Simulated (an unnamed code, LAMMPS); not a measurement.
**A faulty run on amorphous polythiophene (as short chains C26S6H18) at 400 K (200 atoms)**

Program: the unnamed code. The cell: 104 C, 24 S and 72 H.

File input.yaml:

```yaml
crystal:
  lattice:
    - [13.93957, 0.0, 0.0]
    - [0.0, 13.93957, 0.0]
    - [0.0, 0.0, 13.93957]
  atoms:
    - { symbol: C, position: [0.1154, 0.49245, 0.96148] }
    - { symbol: C, position: [0.02775, 0.5472, 0.94603] }
    - { symbol: C, position: [0.93305, 0.52417, 0.96668] }
    - { symbol: C, position: [0.86858, 0.60621, 0.96241] }
    - { symbol: C, position: [0.9128, 0.68341, 0.92577] }
    - { symbol: S, position: [0.03108, 0.66028, 0.90004] }
    - { symbol: C, position: [0.86922, 0.77488, 0.90908] }
    - { symbol: C, position: [0.77727, 0.80848, 0.93557] }
    - { symbol: C, position: [0.7589, 0.89768, 0.89187] }
    - { symbol: C, position: [0.83014, 0.9347, 0.8338] }
    - { symbol: S, position: [0.93117, 0.87383, 0.85726] }
    - { symbol: C, position: [0.82959, 0.02001, 0.78231] }
    - { symbol: C, position: [0.74701, 0.05732, 0.73978] }
    - { symbol: C, position: [0.76615, 0.14101, 0.68709] }
    - { symbol: C, position: [0.85966, 0.17164, 0.69193] }
    - { symbol: S, position: [0.93026, 0.0939, 0.76271] }
    - { symbol: C, position: [0.90191, 0.24524, 0.63531] }
    - { symbol: C, position: [0.87412, 0.27185, 0.54189] }
    [... 176 atom lines left out ...]
    - { symbol: H, position: [0.54796, 0.37269, 0.83855] }
    - { symbol: H, position: [0.38961, 0.32221, 0.76046] }
    - { symbol: H, position: [0.22295, 0.25345, 0.78734] }
    - { symbol: H, position: [0.15257, 0.09155, 0.91272] }
    - { symbol: H, position: [0.16749, 0.05592, 0.79017] }
    - { symbol: H, position: [0.22361, 0.98195, 0.88111] }
kpoints:
  mp_grid: { grid: [1, 1, 1] }
hamiltonian:
  xc: pbe
  dispersion: d4
scf:
  occupations: { method: fixed }
  eigensolver:
    kind:
      support_functions: { accuracy: low, density_matrix: { truncated: {} } }
  max_iter: 50
output:
  forces: true
  eigenvalues: true
  populations: true
```

Started as:

```console
$ dft run input.yaml --threads 8 --pin off --max-ram 15872MiB --backend cpu --events-out ev --progress --plain --runs-dir out
```

Log:

```text
Error: 2 input errors — fix all and re-run
  1. scf.eigensolver.kind.support_functions.density_matrix.truncated with output.eigenvalues: true / output.band_residual_tolerance — output.eigenvalues: true solves for levels over bands that are not computed with a truncated density matrix; leave output.eigenvalues out, or use density_matrix: full
  2. scf.eigensolver.kind.support_functions.density_matrix.truncated with output.populations / output.dos.projected / output.hubbard — populations and occupation matrices are of bands that are not computed with a truncated density matrix; use density_matrix: full
```

It took 0.03 s on 8 threads of Intel Xeon Platinum 8488C (Sapphire Rapids), shared host; peak memory 0.044 GiB.

What is at fault here, and what would mend it?

Levels asked of a truncated density matrix: support_functions.accuracy = "low" and support_functions.density_matrix.truncated = {}.

The fix is to ask for no levels or populations, or keep the full density matrix.

The program refused it before any cycle.

[Logs are printed without paths, hosts, clocks, repeated set-up lines and the standing remarks that a program may print on its own settings, such as how far it seeks lower states.]

[Hosts, paths, dates, database ids (printed as entryN), source tags and the programs' standing remarks are cut or masked in the printed files.]
